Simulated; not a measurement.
## SrHfO3 (model cell, started as cubic perovskite with Hf in the octahedra): phonons and vibrational spectra

Task: relax SrHfO3 (model cell, started as cubic perovskite with Hf in the octahedra), then find its harmonic phonons.

Program: an electronic-structure code. Level of theory: DFT LDA, scalar-relativistic, plane waves, PAW; PAW set soft_1. Results are calculated unless marked as measured.

Report form: the programs' logs are mostly left out.

The structure was built from a prototype and need not be the compound's stable phase.

## Step 1: The structure

Symmetry: Pm-3m, No. 221, cubic system. The conventional cell has a = 4.100 Å, b = 4.100 Å, c = 4.100 Å, α = 90.00°, β = 90.00°, γ = 90.00°. Nearest to Sr lie 12 O at 2.90 Å. Nearest to Hf lie 6 O at 2.05 Å. Nearest to O lie 2 Hf at 2.05 Å and 4 Sr at 2.90 Å. Farther neighbours and most contacts between anions are not listed.

## Step 2: Bringing the structure to rest

Harmonic phonons are second derivatives at a point where the forces vanish, and they are wanted at zero stress, so atoms and cell are relaxed first.

input.yaml

```yaml
crystal:
  lattice:
    - [4.1, 0.0, 0.0]
    - [0.0, 4.1, 0.0]
    - [0.0, 0.0, 4.1]
  atoms:
    - { symbol: Sr, position: [0.0, 0.0, 0.0] }
    - { symbol: Hf, position: [0.5, 0.5, 0.5] }
    - { symbol: O, position: [0.5, 0.5, 0.0] }
    - { symbol: O, position: [0.5, 0.0, 0.5] }
    - { symbol: O, position: [0.0, 0.5, 0.5] }
kpoints:
  mp_grid: { grid: [6, 6, 6] }
hamiltonian:
  xc: lda
  pseudopotentials: { kind: paw, paw: { folder: soft_1 }, xc_functional: pbe }
scf:
  occupations: { method: gaussian, width: 0.02 }
output:
  forces: true
  stress: true
  eigenvalues: true
  write_density: true
  write_potential: true
  elf: true
  volumetric_format: npy
relax:
  adjacent_minimum: "off"
  f_tol: 0.005
  max_steps: 80
  cell: { stress_tol: 0.05 }
```

Launch:

```sh
> dft run input.yaml --threads 8 --pin off --max-ram 16384MiB --backend cpu --events-out ev --progress --plain --runs-dir out
```

Elapsed: 3.9 s, on 8 threads of Arm Neoverse V2, shared host; peak memory 0.44 GiB.

Step by step:

```tsv
step	energy less that of the first step (eV)	largest force component (eV/Å)	pressure (GPa)	volume (Å³)
1	0.0000	0.0000	-4.05	68.92
2	-0.0229	0.0000	1.69	66.80
3	-0.0241	0.0000	-0.06	67.41
4	-0.0242	0.0000	0.00	67.39
5*	-0.0202	0.0000	-0.11	67.39
6	-0.0203	0.0000	0.00	67.35
7*	-0.0202	0.0000	0.00	67.35
```

Relaxation steps marked * repeat the geometry before them on a plane-wave basis chosen anew for their cell, so energy and pressure can jump there.

The run keeps the 48 symmetry operations that it works with, so distortions that break them were not tested.

```tsv
conventional cell, symmetrised	before	after	change
a (Å)	4.100	4.069	-0.8 %
b (Å)	4.100	4.069	-0.8 %
c (Å)	4.100	4.069	-0.8 %
volume (Å³/atom)	13.78	13.47	-2.3 %
```

Final coordinates:

```xyz
5
Lattice="4.0686 0.0000 0.0000 0.0000 4.0686 0.0000 0.0000 0.0000 4.0686" Properties=species:S:1:pos:R:3 pbc="T T T"
Sr    0.0000    0.0000    0.0000
Hf    2.0343    2.0343    2.0343
O     2.0343    2.0343    0.0000
O     2.0343    0.0000    2.0343
O     0.0000    2.0343    2.0343
```

Numbers from this step:

| Item | Value |
| --- | --- |
| pressure | -0.001787 GPa |
| gap on the k-mesh | 3.701 eV |
| volume per atom | 13.47 Å³ |
| direct gap on mesh | 3.828 eV |

Valence density in the ac plane at fractional y = 0.500, with atoms of Hf and O within 0.2 Å of it. It is the smooth field of the valence electrons, not physical close to the nuclei.

Ten steps, logarithmic in the rise over the least value, from '_' (0 e/Å³) to '@' (49 e/Å³), each cell a mean:
```
________..--++++==::..______
________..::--==--::________
__________..::::....________
....______..::::....______..
--::......--++++==::....::::
++==::..::++##%%**==....--==
**++--::--**@@@@%%++::::==++
++==::..--++%%@@##++::::--++
----......--++**++--....::--
......____..----::..____....
__________....::....________
________....::--::..________
________..--==++==::..______
________..--++**++--..______
```
Columns run along a (4.1 Å), rows up along c (4.1 Å). Atoms in or near the plane, at fractional coordinates: Hf at (0.50, 0.50), O at (0.50, 0.00), O at (0.00, 0.50).

Electrostatic potential energy in the ac plane at fractional y = 0.500, with atoms of Hf and O within 0.2 Å of it. With pseudopotentials it is smooth inside the atoms' cores, unlike the true potential.

Ten even steps from '0' (-29 eV) to '9' (16 eV), each cell a mean:
```
99999400169999
99999732589999
99999877889999
99998755678999
56986321247886
02774223226851
00473145315720
01574134225730
35885311237874
89997543468999
99999877789999
99999854799999
99999510269999
99998300059999
```
Columns run along a (4.1 Å; values clipped at the 3rd and 97th percentile), rows up along c (4.1 Å). Atoms in or near the plane, at fractional coordinates: Hf at (0.50, 0.50), O at (0.50, 0.00), O at (0.00, 0.50).

ELF in the ac plane at fractional y = 0.500, with atoms of Hf and O within 0.2 Å of it. It is the smooth field of the valence electrons, not physical close to the nuclei.

Ten even steps from '0' (0.02) to '9' (0.85), each cell a mean:
```
00148976897300
00026899985100
43102455431013
76310123210157
99722588741389
79834899972498
47835999983596
68834899982597
99722689851489
88511245420268
54101233321024
11015788873101
00148987996300
00158964797400
```
Columns run along a (4.1 Å), rows up along c (4.1 Å). Atoms in or near the plane, at fractional coordinates: Hf at (0.50, 0.50), O at (0.50, 0.00), O at (0.00, 0.50).

In this step the volume went from 13.78 to 13.47 Å³/atom.

## Step 3: Tight relaxation

Phonons need a cell at rest on their own settings, so the relaxation is repeated with tight tolerances on forces and stress, using the mesh and the filling of the phonon run that follows.

input.yaml

```yaml
crystal:
  lattice:
    - [4.0685590772, 0.0, 0.0]
    - [0.0, 4.0685590772, 0.0]
    - [0.0, 0.0, 4.0685590772]
  atoms:
    - { symbol: Sr, position: [0.0, 0.0, 0.0] }
    - { symbol: Hf, position: [0.5, 0.5, 0.5] }
    - { symbol: O, position: [0.5, 0.5, 0.0] }
    - { symbol: O, position: [0.5, 0.0, 0.5] }
    - { symbol: O, position: [0.0, 0.5, 0.5] }
kpoints:
  mp_grid: { grid: [8, 8, 8] }
hamiltonian:
  xc: lda
  pseudopotentials: { kind: paw, paw: { folder: soft_1 }, xc_functional: pbe }
scf:
  occupations: { method: fixed }
output:
  forces: true
  stress: true
  eigenvalues: true
relax:
  adjacent_minimum: "off"
  f_tol: 0.001
  max_steps: 60
  cell: { stress_tol: 0.01 }
```

Wall time 1.9 s (8 threads); peak memory 0.47 GiB.

Little changed from the start: no atom moved by 0.005 Å and no cell edge by 0.1 %.

Numbers from this step:

```
pressure : -0.001674 GPa
```

The forces vanish by symmetry and the pressure is -0.002 GPa, within the tolerances set. The cell now holds 13.47 Å³/atom.

## Step 4: Linear response at the zone centre

The zone centre comes first: it holds the modes that light can see, as far as symmetry allows. The response to a homogeneous field gives the Born charges and the dielectric tensor.

Edit input.yaml of step 3 so:

```diff
@@ -19,9 +19,6 @@
 output:
-  forces: true
-  stress: true
   eigenvalues: true
-relax:
-  adjacent_minimum: "off"
-  f_tol: 0.001
-  max_steps: 60
-  cell: { stress_tol: 0.01 }
+phonons:
+  method: dfpt
+  dielectric: true
+  rigid_motions: translations
```

It took 42 s on 8 threads; peak memory 1.7 GiB; 5 min of CPU time.

Numbers from this step:

```
sum-rule residual before enforcement                    : 3.19e-4 eV/Å²
miss of the charge sum rule                             : 1.95e-5 e
point group                                             : m-3m
highest optical mode at the zone centre (no LO-TO term) : 612.5 cm⁻¹
lowest optical zone-centre mode                         : -68.48 cm⁻¹
mean high-frequency dielectric constant                 : 4.484
largest Born charge (third of the trace)                : 5.802 e
top of the zone-centre spectrum with the field          : 775.8 cm⁻¹
```

Without the LO-TO term. Patterns of degenerate modes are one choice out of their space. Modes at Γ, with each element's share of the kinetic energy (negative means imaginary):

```tsv
mode	frequency (cm⁻¹)	symmetry	Sr %	Hf %	O %
1	-68.5	T1u	51	3	47
2	-68.5	T1u	51	3	47
3	-68.5	T1u	51	3	47
4	0.0	acoustic	28	57	15
5	0.0	acoustic	28	57	15
6	0.0	acoustic	28	57	15
7	101.3	T2u	0	0	100
8	101.3	T2u	0	0	100
9	101.3	T2u	0	0	100
10	177.8	T1u	21	38	40
11	177.8	T1u	21	38	40
12	177.8	T1u	21	38	40
13	612.5	T1u	0	2	98
14	612.5	T1u	0	2	98
15	612.5	T1u	0	2	98
```

Displacements in mode 2 (-68.5 cm⁻¹), the largest set to 1:
```
Sr1  0.01  0.65 -0.39
Hf2  0.00 -0.10  0.06
O3  -0.01 -1.00  0.25
O4  -0.01 -0.42  0.59
O5   0.00 -1.00  0.59
```

Displacements in mode 11 (177.8 cm⁻¹), the largest set to 1:
```
Sr1 -0.06 -0.45  0.27
Hf2  0.06  0.42 -0.25
O3  -0.14 -1.00  0.14
O4  -0.14 -0.23  0.60
O5  -0.03 -1.00  0.60
```

Optical modes at the zone centre, without and with the macroscopic field of the longitudinal modes; each column is sorted by frequency, so a row need not hold one and the same mode. Modes with and without the field, by row:

```tsv
rank among optical modes	no field (cm⁻¹)	q along (1, 0, 0) (cm⁻¹)
1	-68.5	-68.5
2	-68.5	-68.5
3	-68.5	101.3
4	101.3	101.3
5	101.3	101.3
6	101.3	116.5
7	177.8	177.8
8	177.8	177.8
9	177.8	347.5
10	612.5	612.5
11	612.5	612.5
12	612.5	775.8
```

Born charge (rows field, columns displacement) (e), principal values of the symmetric part by kind of site:

```tsv
atom	atoms with these values	low	middle	high	mean
Sr1	1	2.59	2.59	2.59	2.59
Hf2	1	5.80	5.80	5.80	5.80
O3	3	-4.64	-1.87	-1.87	-2.80
```

In full for Hf2:

```
5.80 0.00 0.00
0.00 5.80 0.00
0.00 0.00 5.80
```

High-frequency dielectric tensor:

```
4.48 0.00 0.00
0.00 4.48 0.00
0.00 0.00 4.48
```

Transverse modes; imaginary modes are left out. Lines of the infrared spectrum (strongest = 100):

```tsv
position (cm⁻¹)	label	relative intensity
101	T2u	0.0
178	T1u	46
612	T1u	100
```

Before it was imposed, the acoustic sum rule was missed by 3.2e-4 eV/Å² and the charge sum rule by 1.9e-5 e. Small misses are needed for a sound result but don't prove that mesh and cutoff are converged. The lowest optical mode is imaginary, 68.5i cm⁻¹, so the energy falls along it.

## Step 5: Phonons on a q mesh

Stability and thermal properties need the whole zone. Linear response on a 4×4×4 q mesh gives force constants as far as a supercell of that size would, and the tensors from the zone-centre run are typed in so that the long-range dipole term is interpolated apart.

input.yaml, the sections that differ from step 4:

```yaml
phonons:
  method: dfpt
  qmesh: [4, 4, 4]
  temperatures: { t_max: 1000, t_step: 50 }
  qpath:
    path:
      - [[0.0, 0.0, 0.0], [0.0, 0.5, 0.0], [0.5, 0.5, 0.0], [0.0, 0.0, 0.0], [0.5, 0.5, 0.5], [0.0, 0.5, 0.0]]
      - [[0.5, 0.5, 0.5], [0.5, 0.5, 0.0]]
    npoints: 10
  non_analytic_term:
    high_frequency_dielectric_tensor: [[4.4835, 0.0, 0.0], [0.0, 4.4835, 0.0], [0.0, 0.0, 4.4835]]
    born_effective_charges:
      - { species: Sr, tensor: [[2.5858, 0.0, 0.0], [0.0, 2.5858, 0.0], [0.0, 0.0, 2.5858]] }
      - { species: Hf, tensor: [[5.8021, 0.0, 0.0], [0.0, 5.8021, 0.0], [0.0, 0.0, 5.8021]] }
      - { species: O, tensor: [[-1.8735, 0.0, 0.0], [0.0, -1.8735, 0.0], [0.0, 0.0, -4.641]] }
      - { species: O, tensor: [[-1.8735, 0.0, 0.0], [0.0, -4.641, 0.0], [0.0, 0.0, -1.8735]] }
      - { species: O, tensor: [[-4.641, 0.0, 0.0], [0.0, -1.8735, 0.0], [0.0, 0.0, -1.8735]] }
    source: "zone-centre run at this cell"
# crystal, kpoints, hamiltonian, scf, output: as in step 4
```

Elapsed: 8.7 min, on 8 threads; peak memory 2.8 GiB; 67 min of CPU time.

This step gave:

```yaml
sum_rule_residual_before_enforcement: 6.20e-5 eV/Å²
lowest_frequency_on_the_path: -186.9 cm⁻¹
highest_frequency_on_the_path_or_at_a_solved_wavevector: 892.5 cm⁻¹
lowest_mode_on_the_q_mesh_acoustic_modes_at_gamma_apart: -186.9 cm⁻¹
```

Frequencies (cm⁻¹) solved at each irreducible wavevector; negative means imaginary. Frequencies by wavevector, by row:

```tsv
q in reciprocal lattice units	star	mode 1	mode 2	mode 3	mode 4	mode 13	mode 14	mode 15
0 0 0	1	-68.5	-68.5	-68.5	0	612.5	612.5	612.5
0 0 0.25	6	-27.2	-27.2	47.7	47.7	609	609	803.3
0 0 -0.5	3	47	47	60.4	60.4	605.3	605.3	824.9
0 0.25 0.25	12	-77.5	-7.3	37.7	84.3	605.6	652.1	824.3
0 0.25 -0.5	12	-101.7	37.6	55.4	57.4	602	659.5	844.6
0 -0.5 -0.5	3	-174.1	-33.6	-33.6	66	598.4	679.3	865
0.25 0.25 0.25	8	-93.6	-57	-57	64.1	648	648	842.9
0.25 0.25 -0.5	12	-123.7	-82.1	-53.3	59.3	643.9	661.4	861.2
0.25 -0.5 -0.5	6	-180.5	-108.2	-108.2	68.8	646.8	674.5	878.4
-0.5 -0.5 -0.5	1	-186.9	-186.9	-186.9	70.1	669.6	669.6	892.5
```

Interpolated from a 4×4×4 q mesh, with the LO-TO term (at Γ the limit along the path; where Γ stands inside the path, tables give the limit on arrival). Phonon branches along the path, in cm⁻¹:

```tsv
point	branch 1	branch 2	branch 3	branch 4	branch 12	branch 13	branch 14	branch 15
Γ	-68	-68	0	0	348	612	612	776
halfway	-27	-27	48	48	361	609	609	803
X	47	47	60	60	373	605	605	825
halfway	-102	38	55	57	382	602	660	845
M	-174	-34	-34	66	390	598	679	865
halfway	-78	-7	38	84	372	606	652	824
Γ	-68	-68	0	0	348	612	612	776
halfway	-94	-57	-57	64	373	648	648	843
R	-187	-187	-187	70	368	670	670	892
halfway	-124	-82	-53	59	378	644	661	861
X	47	47	60	60	373	605	605	825
jump to R	-187	-187	-187	70	368	670	670	892
halfway	-180	-108	-108	69	380	647	674	878
M	-174	-34	-34	66	390	598	679	865
```

Tetrahedra on a 16×16×16 mesh, mean over bins of 10 cm-1. Interpolated from a 4×4×4 q mesh. Phonon density of states against wavenumber; read off at these points:

wavenumber (cm⁻¹), phonon density of states (1/cm⁻¹/cell) and a bar:
```
     -185     0.0016 #
     -155     0.0089 ###
     -125     0.0083 ###
      -95     0.0079 ###
      -65     0.0105 ####
      -35     0.0199 #######
       -5     0.0091 ###
       15     0.0089 ###
       45     0.0286 ##########
       65     0.0841 ##############################
       75     0.0423 ###############
      105     0.0387 ##############
      135     0.0213 ########
      165     0.0321 ###########
      195     0.0240 #########
      225     0.0342 ############
      235     0.0567 ####################
      255     0.0119 ####
      285     0.0165 ######
      315     0.0141 #####
      345     0.0087 ###
      365     0.0163 ######
      375     0.0595 #####################
      395     0.0003 
      425     0.0000 
      455     0.0000 
      485     0.0000 
      515     0.0000 
      545     0.0000 
      575     0.0000 
      605     0.0296 ###########
      615     0.0354 #############
      635     0.0206 #######
      665     0.0294 ##########
      695     0.0000 
      715     0.0000 
      745     0.0000 
      775     0.0003 
      805     0.0047 ##
      835     0.0137 #####
      865     0.0146 #####
      895     0.0004
```

The partial phonon density of states has structure finer than the step of the table below, so its rows give means over 25 cm⁻¹, whole bins alone (the curve runs from -195 to 928 cm⁻¹). Peaks (cm⁻¹: height): Hf 108.8: 0.0139, 165.3: 0.0171, 236.0: 0.0204, 377.3: 0.00329; O -60.9: 0.0112, 158.2: 0.0153, 236.0: 0.0222, 377.3: 0.0347, 610.5: 0.0293, 667.0: 0.0246, 857.8: 0.0143; Sr -32.6: 0.0131, 66.4: 0.0404.

Phonopy on the run's constants, 15x15x15 mesh, Gaussian sigma 8.0 cm-1. Interpolated from a 4×4×4 q mesh. Partial phonon density of states against wavenumber; means over each step; values in 1/cm⁻¹/cell:

```tsv
wavenumber (cm⁻¹)	Hf	O	Sr
-175	1.6e-5	0.00613	6.9e-6
-150	6.1e-5	0.00901	4.6e-5
-125	1.0e-4	0.00818	1.9e-4
-100	1.4e-4	0.00741	4.2e-4
-75	1.2e-4	0.00689	0.00268
-50	1.8e-4	0.00787	0.00931
-25	3.3e-4	0.00456	0.0105
0	1.6e-4	0.00117	0.00368
25	8.5e-4	0.00304	0.0104
50	0.00486	0.00692	0.0284
75	0.0104	0.0118	0.0268
100	0.0122	0.0112	0.00986
125	0.0123	0.0108	0.00412
150	0.0151	0.0136	0.00138
175	0.0137	0.0118	0.00156
200	0.0118	0.0112	0.00188
225	0.0166	0.0176	0.00215
250	0.00947	0.0144	0.00177
275	0.00255	0.0107	0.00148
300	0.00283	0.0127	0.00157
325	9.7e-4	0.0106	8.2e-4
350	7.3e-4	0.0113	4.2e-4
375	0.00256	0.0272	4.7e-4
400	3.5e-4	0.00528	6.2e-5
425	0	5.2e-6	0
450	0	0	0
475	0	0	0
500	0	0	0
525	0	0	0
550	0	0	0
575	8.8e-6	3.5e-4	0
600	3.6e-4	0.0157	2.2e-6
625	4.5e-4	0.0246	3.4e-6
650	1.9e-4	0.0220	0
675	5.2e-5	0.0157	0
700	2.8e-7	6.0e-4	0
725	0	0	0
750	7.2e-7	1.6e-5	0
775	5.0e-5	9.9e-4	8.8e-6
800	1.4e-4	0.00425	2.9e-5
825	1.7e-4	0.0106	4.5e-5
850	1.4e-4	0.0138	2.4e-5
875	5.5e-5	0.00850	2.9e-6
900	4.8e-6	0.00108	0
```

Symmetry leaves 10 wavevectors to solve. The lowest mode among them, the acoustic zeros apart, lies at q = (-0.5, -0.5, -0.5) and is imaginary, 186.9i cm⁻¹, so the energy falls along it.

## Step 6: Summary of results

```
space group after relaxation (within 0.01 Å)            : Pm-3m
volume per atom                                         : 13.5 Å³
gap on the k-mesh                                       : 3.70 eV
highest optical mode at the zone centre (no LO-TO term) : 613 cm⁻¹
top of the zone-centre spectrum with the field          : 776 cm⁻¹
lowest optical zone-centre mode                         : -68.5 cm⁻¹
mean high-frequency dielectric constant                 : 4.48
largest Born charge (third of the trace)                : 5.80 e
lowest mode on the q mesh (acoustic modes at Γ apart)   : -187 cm⁻¹
highest frequency on the path or at a solved wavevector : 893 cm⁻¹
imaginary modes on the 4×4×4 q mesh                     : yes
```

In words: Modes are clearly imaginary (beyond 10i cm⁻¹) at 9 of the 10 irreducible wavevectors, most at q = (-0.5, -0.5, -0.5) (186.9i cm⁻¹), so this structure is not a minimum of the energy. Without the field, the optical modes at Γ span -68 to 613 cm⁻¹ (negative means imaginary). The highest mode in this list at Γ, 612.5 cm⁻¹, is mostly motion of O (98 % of the kinetic energy). With the macroscopic field of the longitudinal modes the top of the zone-centre spectrum lies at 776 cm⁻¹, against 613 cm⁻¹ without it. Among the real modes, the strongest infrared line is at 612 cm⁻¹. Spin-orbit coupling is left out, which can matter for the heavy elements here. The PAW files were made for PBE and serve the other functionals too. The starting cell was built on a prototype and not taken from a measurement, so the phase need not exist. These are harmonic frequencies at zero temperature: anharmonic shifts, linewidths and thermal expansion are left out.

[Logs are printed without paths, hosts, clocks, repeated set-up lines and the standing remarks that a program may print on its own settings, such as how far it seeks lower states.]

[Hosts, paths, dates, database ids (printed as entryN), source tags and the programs' standing remarks are cut or masked in the printed files.]
